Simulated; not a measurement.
## Si/AlP/CoSi2: a contact from a semiconductor to a metal

Is Si/AlP/CoSi2 a contact for electrons or for holes? The semiconductor is Si diamond(111), undoped, with its far face capped by hydrogen, and the metal is CoSi2 fluorite(111) turned by 180 degrees (type B), with AlP zinc blende(111) between them (whole bilayers). After relaxation the nearest pair at the metal is Si–Al at 2.52 Å, along the normal. The common net has a side of 3.868 Å, which strains the semiconductor by +0.0 %, the layer between by -0.7 % and the metal by +2.1 %, against typed lattice constants near PBE's. The first steps treat the bulk crystals alone.

Main program and level: unnamed code; PBE DFT, plane waves, PAW files, in the first sound run; inputs show where later runs differ.

Report form: the programs' logs are mostly left out.

### 1. The starting structure

It takes space group Fd-3m (No. 227, cubic). Conventional cell: a = 5.470 Å, b = 5.470 Å, c = 5.470 Å, α = 90.00°, β = 90.00°, γ = 90.00°. Nearest to Si lie 4 Si at 2.37 Å.

### 2. The strained electrode, 6 atoms

The electrode is held to the junction's net and relaxed along the normal; its spacing is used for the ideal lead layers.

File input.yaml:

```yaml
crystal:
  lattice:
    - [3.868, 0.0, 0.0]
    - [-1.934, 3.3497862618, 0.0]
    - [0.0, 0.0, 9.474102032]
  atoms:
    - { symbol: Si, position: [0.0, 0.0, 0.0] }
    - { symbol: Si, position: [0.0, 0.0, 0.25] }
    - { symbol: Si, position: [0.3333333333, 0.6666666667, 0.3333333333] }
    - { symbol: Si, position: [0.3333333333, 0.6666666667, 0.5833333333] }
    - { symbol: Si, position: [0.6666666667, 0.3333333333, 0.6666666667] }
    - { symbol: Si, position: [0.6666666667, 0.3333333333, 0.9166666667] }
kpoints:
  mp_grid: { grid: [12, 12, 3] }
scf:
  occupations: { method: fermi_dirac, width: 0.1 }
  max_iter: 150
hamiltonian:
  xc: pbe
relax:
  f_tol: 0.01
  max_steps: 40
  cell: { fix: [a, b, angles] }
```

On the command line:

```
dft run input.yaml --threads 8 --pin off --max-ram 24576MiB --backend cpu --events-out ev --progress --plain --runs-dir out
```

The job ended after 1.5 s (8 threads of Arm Neoverse V2, shared host; peak memory 0.52 GiB; 11 s of CPU time).

Little changed from the start: no atom moved by 0.005 Å and no cell edge by 0.1 %.

This step gave:

* free energy: -3814.8612 eV
* Fermi energy: 6.322 eV
* pressure: 0.002930 GPa

### 3. Layer spacing of the electrode, 9 atoms

System of this step: CoSi2. It takes space group R-3m (No. 166, trigonal). Conventional cell: a = 3.868 Å, b = 3.868 Å, c = 9.150 Å, α = 90.00°, β = 90.00°, γ = 120.00°. Si has 4 Co at 2.29 to 2.36 Å nearest. Co has 8 Si at 2.29 to 2.36 Å nearest. Farther neighbours are not listed.

input.yaml, the sections that differ from step 2:

```yaml
crystal:
  lattice:
    - [3.868, 0.0, 0.0]
    - [-1.934, 3.3497862618, 0.0]
    - [0.0, 0.0, 9.150208531]
  atoms:
    - { symbol: Si, position: [0.0, 0.0, 0.0] }
    - { symbol: Co, position: [0.6666666667, 0.3333333333, 0.0833333333] }
    - { symbol: Si, position: [0.3333333333, 0.6666666667, 0.1666666667] }
    - { symbol: Si, position: [0.6666666667, 0.3333333333, 0.3333333333] }
    - { symbol: Co, position: [0.3333333333, 0.6666666667, 0.4166666667] }
    - { symbol: Si, position: [0.0, 0.0, 0.5] }
    - { symbol: Si, position: [0.3333333333, 0.6666666667, 0.6666666667] }
    - { symbol: Co, position: [0.0, 0.0, 0.75] }
    - { symbol: Si, position: [0.6666666667, 0.3333333333, 0.8333333333] }
# kpoints, scf, hamiltonian, relax: as in step 2
```

Wall time 14 s (8 threads); peak memory 0.73 GiB.

This run has no spin polarisation, although Co can carry a moment.

The steps of the relaxation:

| step | energy less that of the first step (eV) | largest force component (eV/Å) | pressure (GPa) | volume (Å³) |
| --- | --- | --- | --- | --- |
| 1 | 0.0000 | 0.3443 | -4.13 | 118.56 |
| 2 | -0.0192 | 0.2098 | -4.32 | 118.62 |
| 3 | -0.0307 | 0.0040 | -4.33 | 118.56 |
| 4 | -0.0308 | 0.0004 | -4.42 | 118.63 |
| 5* | -0.0308 | 0.0004 | -4.42 | 118.63 |
| 6 | -0.0308 | 0.0001 | -4.45 | 118.65 |
| 7* | -0.0308 | 0.0001 | -4.45 | 118.65 |

Relaxation steps marked * repeat the geometry before them on a plane-wave basis chosen anew for their cell, so energy and pressure can jump there.

The run keeps the 36 symmetry operations that it works with, so distortions that break them were not tested.

| conventional cell, symmetrised | before | after | change |
| --- | --- | --- | --- |
| a (Å) | 3.868 | 3.868 | -0.0 % |
| b (Å) | 3.868 | 3.868 | -0.0 % |
| c (Å) | 9.150 | 9.157 | +0.1 % |
| volume (Å³/atom) | 13.17 | 13.18 | +0.1 % |

The atoms that moved most (Å, as changes of fractional coordinates times the final cell):

| atom | dx | dy | dz | length |
| --- | --- | --- | --- | --- |
| Si4 | 0.000 | 0.000 | 0.029 | 0.029 |
| Si3 | 0.000 | 0.000 | -0.029 | 0.029 |
| Si1 | 0.000 | 0.000 | 0.029 | 0.029 |
| Si6 | 0.000 | 0.000 | -0.029 | 0.029 |
| Si7 | 0.000 | 0.000 | 0.029 | 0.029 |
| Si9 | 0.000 | 0.000 | -0.029 | 0.029 |

Numbers from this step:

```yaml
free_energy: -19197.5017 eV
fermi_energy: 12.41 eV
pressure: -4.446 GPa
```

The relaxation ends with a largest force component of 1.3e-4 eV/Å.

### 4. Relaxing the interfaces

System of this step: Si/AlP/CoSi2. The cell holds 18 atoms: 9 Si, 3 P, 3 Al, 2 Co and 1 H. Its edges and angles: a = 3.868 Å, b = 3.868 Å, c = 38.712 Å, α = 90.0°, β = 90.0°, γ = 120.0°. Vacuum lies along c.

The bonds at the contact set its dipole, and with it the barrier heights, so the interface is relaxed first in a short slab. The dipole correction removes the field between the unlike outer faces.

File input.yaml:

```yaml
crystal:
  lattice:
    - [3.868, 0.0, 0.0]
    - [-1.934, 3.3497862618, 0.0]
    - [0.0, 0.0, 38.7120745271]
  atoms:
    - { symbol: Si, position: [0.0, 0.0, 0.2066538696] }
    - { symbol: Si, position: [0.33333333, 0.66666667, 0.227048243] }
    - { symbol: Si, position: [0.33333333, 0.66666667, 0.2882313631] }
    - { symbol: Si, position: [0.66666667, 0.33333333, 0.3086257365] }
    - { symbol: Si, position: [0.66666667, 0.33333333, 0.3698088567] }
    - { symbol: Si, position: [0.0, 0.0, 0.3902032301] }
    - { symbol: P, position: [0.0, 0.0, 0.4478079962] }
    - { symbol: Al, position: [0.33333333, 0.66666667, 0.4684559069] }
    - { symbol: P, position: [0.33333333, 0.66666667, 0.530399639] }
    - { symbol: Al, position: [0.66666667, 0.33333333, 0.5510475497] }
    - { symbol: P, position: [0.66666667, 0.33333333, 0.6129912817] }
    - { symbol: Al, position: [0.0, 0.0, 0.6336391924] }
    - { symbol: Si, position: [0.0, 0.0, 0.6948604013] }
    - { symbol: Co, position: [0.66666667, 0.33333333, 0.7145575471] }
    - { symbol: Si, position: [0.33333333, 0.66666667, 0.7342546929] }
    - { symbol: Si, position: [0.66666667, 0.33333333, 0.7736489846] }
    - { symbol: Co, position: [0.33333333, 0.66666667, 0.7933461304] }
    - { symbol: H, position: [0.0, 0.0, 0.167906269] }
kpoints:
  mp_grid: { grid: [8, 8, 1] }
scf:
  occupations: { method: fermi_dirac, width: 0.1 }
  max_iter: 150
hamiltonian:
  xc: pbe
efield:
  axis: 3
  dipole_correction: true
relax:
  f_tol: 0.04
  max_steps: 60
output:
  forces: true
```

Wall time 18 s (8 threads); peak memory 1.6 GiB; 2.2 min of CPU time.

Relaxation path:

| step | energy less that of the first step (eV) | largest force component (eV/Å) |
| --- | --- | --- |
| 1 | 0.0000 | 1.8515 |
| 2 | -0.2692 | 0.7319 |
| 3 | -0.3334 | 0.1810 |
| 4 | -0.3385 | 0.0372 |
| 5 | -0.3385 | 0.0372 |

Forces are held to the 6 operations that the run works with; a distortion that breaks them can't arise in this run.

The atoms that moved most (Å):

| atom | dx | dy | dz | length |
| --- | --- | --- | --- | --- |
| Co17 | 0.000 | 0.000 | -0.188 | 0.188 |
| Si13 | 0.000 | 0.000 | 0.168 | 0.168 |
| Si15 | 0.000 | 0.000 | -0.097 | 0.097 |
| Si6 | 0.000 | 0.000 | -0.053 | 0.053 |
| Si1 | 0.000 | 0.000 | 0.051 | 0.051 |
| H18 | 0.000 | 0.000 | 0.046 | 0.046 |
| Si16 | 0.000 | 0.000 | 0.028 | 0.028 |
| Al8 | 0.000 | 0.000 | 0.028 | 0.028 |

Numbers from this step:

```
free energy  : -19872.9999 eV
Fermi energy : 3.403 eV
```

The largest force component on a free atom ends at 0.037 eV/Å. At one or more of this run's solves the program warned of density in the dipole ramp over its bound, where dipole, forces and levels can be off.

### 5. T(E) from the semiconductor into the metal, atomic planes in the barrier 4, gap between the electrodes 8.82 Å

This step: PBE DFT, plane waves, PAW files; ballistic transmission by layer matching between semi-infinite leads.

System of this step: Si/AlP/CoSi2. The cell holds 52 atoms: 38 Si, 2 P, 2 Al, 9 Co and 1 H. Cell: a = 3.868 Å, b = 3.868 Å, c = 93.170 Å, α = 90.0°, β = 90.0°, γ = 120.0°. Regions: left electrode, 20 atoms (20 Si); barrier, 4 atoms (2 P and 2 Al); right electrode, 27 atoms (18 Si and 9 Co). Vacuum lies along c.

The semiconductor is one lead and the metal the other. The lead's open channels mark its band edges against the Fermi level.

File input.yaml:

```yaml
crystal:
  lattice:
    - [3.868, 0.0, 0.0]
    - [-1.934, 3.3497862618, 0.0]
    - [0.0, 0.0, 93.1695312626]
  atoms:
    - { symbol: Si, position: [0.66666667, 0.33333333, 0.1663634] }
    - { symbol: Si, position: [0.0, 0.0, 0.1748372916] }
    - { symbol: Si, position: [0.0, 0.0, 0.2002589662] }
    - { symbol: Si, position: [0.33333333, 0.66666667, 0.2087328577] }
    - { symbol: Si, position: [0.33333333, 0.66666667, 0.2341545323] }
    - { symbol: Si, position: [0.66666667, 0.33333333, 0.2426284239] }
    - { symbol: Si, position: [0.66666667, 0.33333333, 0.2680500985] }
    - { symbol: Si, position: [0.0, 0.0, 0.27652399] }
[... 40 atom lines left out ...]
    - { symbol: Si, position: [0.0, 0.0, 0.8339855107] }
    - { symbol: Co, position: [0.66666667, 0.33333333, 0.8418608973] }
    - { symbol: Si, position: [0.33333333, 0.66666667, 0.8497362838] }
    - { symbol: H, position: [0.66666667, 0.33333333, 0.1502637162] }
kpoints:
  mp_grid: { grid: [8, 8, 1] }
scf:
  occupations: { method: fermi_dirac, width: 0.1 }
  max_iter: 150
hamiltonian:
  xc: pbe
efield:
  axis: 3
  dipole_correction: true
output:
  transmission:
    kmesh: [12, 12]
    e_range: [-2.5, 2.5]
    de: 0.05
    leads: [[8, 10], [37, 40]]
  dos: { projected: true, e_range: [-6, 5], de: 0.05 }
  write_potential: true
  write_density: true
  volumetric_format: npy
  elf: true
```

The job ended after 3.4 min (8 threads; peak memory 9.3 GiB; 25 min of CPU time).

Numbers from this step:

| Item | Value |
| --- | --- |
| free energy | -72911.0784 eV |
| Fermi energy | 4.940 eV |
| level to which the leads are filled | 0 eV from the Fermi level |
| transmission at the Fermi level (a spin, zone mean) | 0 |
| channels of the lower lead | 0 |
| channels of the upper lead | 1.271 |
| potential step in the lower lead | 26.3 meV |
| potential step in the upper lead | 9 meV |
| work function, upper face | 4.962 eV |
| work function, lower face | 4.248 eV |
| dipole moment | -0.05116 e·Å |
| dipole field | -0.007668 V/Å |

One spin. The transmission, zone mean by energy, zero at the Fermi level:

| energy (eV) | transmission, zone mean |
| --- | --- |
| -2.50 | 0.511 |
| -2.45 | 0.543 |
| -2.35 | 0.456 |
| -2.15 | 0.322 |
| -2.00 | 0.184 |
| -1.95 | 0.273 |
| -1.80 | 0.170 |
| -1.65 | 0.116 |
| -1.45 | 0.104 |
| -1.30 | 0.0322 |
| -1.10 | 0.00713 |
| -0.95 | 0.00629 |
| -0.80 | 0.00295 |
| -0.60 | 9.7e-4 |
| -0.45 | 8.7e-5 |
| -0.25 | 0 |
| -0.10 | 0 |
| 0.00 | 0 |
| 0.10 | 0 |
| 0.25 | 0 |
| 0.45 | 0.00557 |
| 0.60 | 0.0206 |
| 0.80 | 0.0185 |
| 0.95 | 0.0299 |
| 1.10 | 0.0307 |
| 1.30 | 0.0525 |
| 1.45 | 0.0400 |
| 1.65 | 0.217 |
| 1.80 | 0.218 |
| 2.00 | 0.409 |
| 2.15 | 0.520 |
| 2.35 | 0.799 |
| 2.40 | 0.834 |
| 2.50 | 0.776 |

One spin. Open channels, zone mean against energy, zero at the Fermi level:

| energy (eV) | lower lead | upper lead |
| --- | --- | --- |
| -2.50 | 1.76 | 1.40 |
| -2.35 | 1.63 | 1.19 |
| -2.25 | 1.55 | 1.23 |
| -2.10 | 1.51 | 1.59 |
| -1.95 | 1.47 | 1.41 |
| -1.80 | 1.34 | 2.10 |
| -1.70 | 1.22 | 1.88 |
| -1.55 | 1.02 | 1.98 |
| -1.40 | 0.771 | 1.24 |
| -1.30 | 0.604 | 1.36 |
| -1.15 | 0.562 | 1.67 |
| -1.00 | 0.354 | 1.63 |
| -0.90 | 0.312 | 1.59 |
| -0.75 | 0.146 | 1.88 |
| -0.60 | 0.146 | 1.94 |
| -0.45 | 0.0208 | 1.79 |
| -0.35 | 0 | 1.79 |
| -0.20 | 0 | 1.60 |
| -0.05 | 0 | 1.35 |
| 0.00 | 0 | 1.27 |
| 0.05 | 0 | 1.27 |
| 0.20 | 0.0417 | 1.23 |
| 0.35 | 0.125 | 1.02 |
| 0.45 | 0.208 | 0.986 |
| 0.60 | 0.333 | 0.986 |
| 0.75 | 0.5 | 0.736 |
| 0.90 | 0.667 | 0.639 |
| 1.00 | 0.75 | 0.597 |
| 1.15 | 0.986 | 0.597 |
| 1.30 | 1.28 | 0.556 |
| 1.40 | 1.36 | 0.569 |
| 1.55 | 1.65 | 0.799 |
| 1.70 | 1.99 | 0.924 |
| 1.80 | 2.07 | 0.965 |
| 1.95 | 2.15 | 1.30 |
| 2.10 | 2.28 | 1.47 |
| 2.25 | 1.99 | 1.62 |
| 2.35 | 1.78 | 1.92 |
| 2.50 | 1.83 | 1.83 |

Projected DOS an atom over height of the atomic layer and energy from the Fermi level. Layers: H Si Si Si Si Si Si Si Si Si Si Si Si Si Si Si Si Si Si Si Si P Al P Al Si Co Si Si Co Si Si Co Si Si Co Si Si Co Si Si Co Si Si Co Si Si Co Si Si Co Si; projections on atoms miss part of the total, and the computed bands can run out at the top of the range; a column is the mean of 4 neighbouring layers, the last of those left over.

Ten even steps from '_' (0.00 states/eV) to '@' (2.28 states/eV), each cell a mean:
```
__________________________
__........................
............::::::::::::::
::----::::::::............
::::::::::::..............
::::::::::::::::::::::::..
..::::::::::....::........
__......::..____________..
________..______________..
____________..............
____________....::::..::--
____________--::==----==--
__......____==--**----##++
..::::::....==++@@++++@@==
::::::::::::----==::::==--
::----::----::::--::::--::
::::::------::::--::::--::
::::::::::--::--========--
::::::::::::::::::::::::..
______....::..............
__________................
__________..............__
```
Columns: height of the atomic layer (Å) from 16.1 to 77.9 (not evenly spaced); rows upwards: energy from the Fermi level (eV) from -6 to 5.

ELF in the ca plane at fractional y = 0.333, with atoms of Si and Al and Co and H within 0.2 Å of it. It is the smooth field of the valence electrons, not physical close to the nuclei.

Ten even steps from '0' (0.02) to '9' (0.95), each cell a mean:
```
88621134553111357875345666765421234566554432
77620001111000135521488864565310024664466323
34520000000000022000399953234200013432266238
24420000000000022011399953223200013423266239
67520001110000134411489864465210014664366324
88620124543101257774456666775321134676555322
87531257886312467875212345555443455444433455
66433479998423567774100123335555665433223456
65433479998423567764100123335555665432223456
87532357886322467875211234445544455444433455
```
Columns run along c (16.0 Å, from fractional 0.47 to 0.65 of the cell), rows up along a (3.9 Å). Atoms in or near the plane, at fractional coordinates: Al at (0.55, 0.67), Si at (0.57, 0.67), Si at (0.62, 0.67), Co at (0.65, 0.67).

Valence density in the ca plane at fractional y = 0.333, with atoms of Si and Al and Co and H within 0.2 Å of it. It is the smooth field of the valence electrons, not physical close to the nuclei.

Values in e/Å³, 6 rows by 16 columns, each cell a mean:
```
0.06 0.25 0.35 0.23 0.31 0.33 0.08 0.10 0.12 0.05 0.12 0.23 0.15 0.22 0.39 0.27
0.04 0.24 0.21 0.48 0.28 0.27 0.07 0.03 0.04 0.03 0.08 0.11 0.19 0.39 0.21 0.21
0.04 0.25 0.28 0.42 0.31 0.31 0.07 0.04 0.05 0.03 0.09 0.14 0.18 0.36 0.28 0.22
0.08 0.23 0.32 0.16 0.26 0.31 0.09 0.14 0.17 0.07 0.14 0.25 0.13 0.16 0.36 0.29
0.12 0.20 0.17 0.06 0.13 0.23 0.13 0.30 0.37 0.12 0.20 0.26 0.08 0.07 0.28 0.42
0.11 0.20 0.20 0.07 0.15 0.24 0.12 0.26 0.32 0.11 0.18 0.26 0.09 0.08 0.29 0.38
```
Columns run along c (16.0 Å, from fractional 0.42 to 0.59 of the cell), rows up along a (3.9 Å). Atoms in or near the plane, at fractional coordinates: Si at (0.45, 0.67), Si at (0.47, 0.67), Al at (0.55, 0.67), Si at (0.57, 0.67).

Electrostatic potential energy in the ca plane at fractional y = 0.333, with atoms of Si and Al and Co and H within 0.2 Å of it. With pseudopotentials it is smooth inside the atoms' cores, unlike the true potential.

Ten even steps from '0' (-48 eV) to '9' (8 eV), each cell a mean:
```
99999888899888899999999999999998788999888899
99998523688632589999999999999986667898424799
99996100378300168999999999999866876886000489
99986100378300058999999999999866876885000489
99998412688621479999999999999976667897413689
99999877899877889999999999999998778999878899
99999999999999999999999999999999999999999999
99998999999999889999988889999999999999999888
99998899999999888999988889999999999999999888
99999999999999999999999899999999999999999999
```
Columns run along c (16.0 Å, from fractional 0.42 to 0.59 of the cell; values clipped at the 3rd and 97th percentile), rows up along a (3.9 Å). Atoms in or near the plane, at fractional coordinates: Si at (0.45, 0.67), Si at (0.47, 0.67), Al at (0.55, 0.67), Si at (0.57, 0.67).

The semiconductor's channels close between -0.45 and +0.20 eV. In the worse lead the potential repeats within 26 meV, which the program flags as too much for a lead, so the lead is short or a field runs through it.

(Continued in part 2 of 2.)

[Logs are printed without paths, hosts, clocks, repeated set-up lines and the standing remarks that a program may print on its own settings, such as how far it seeks lower states.]

[Hosts, paths, dates, database ids (printed as entryN), source tags and the programs' standing remarks are cut or masked in the printed files.]
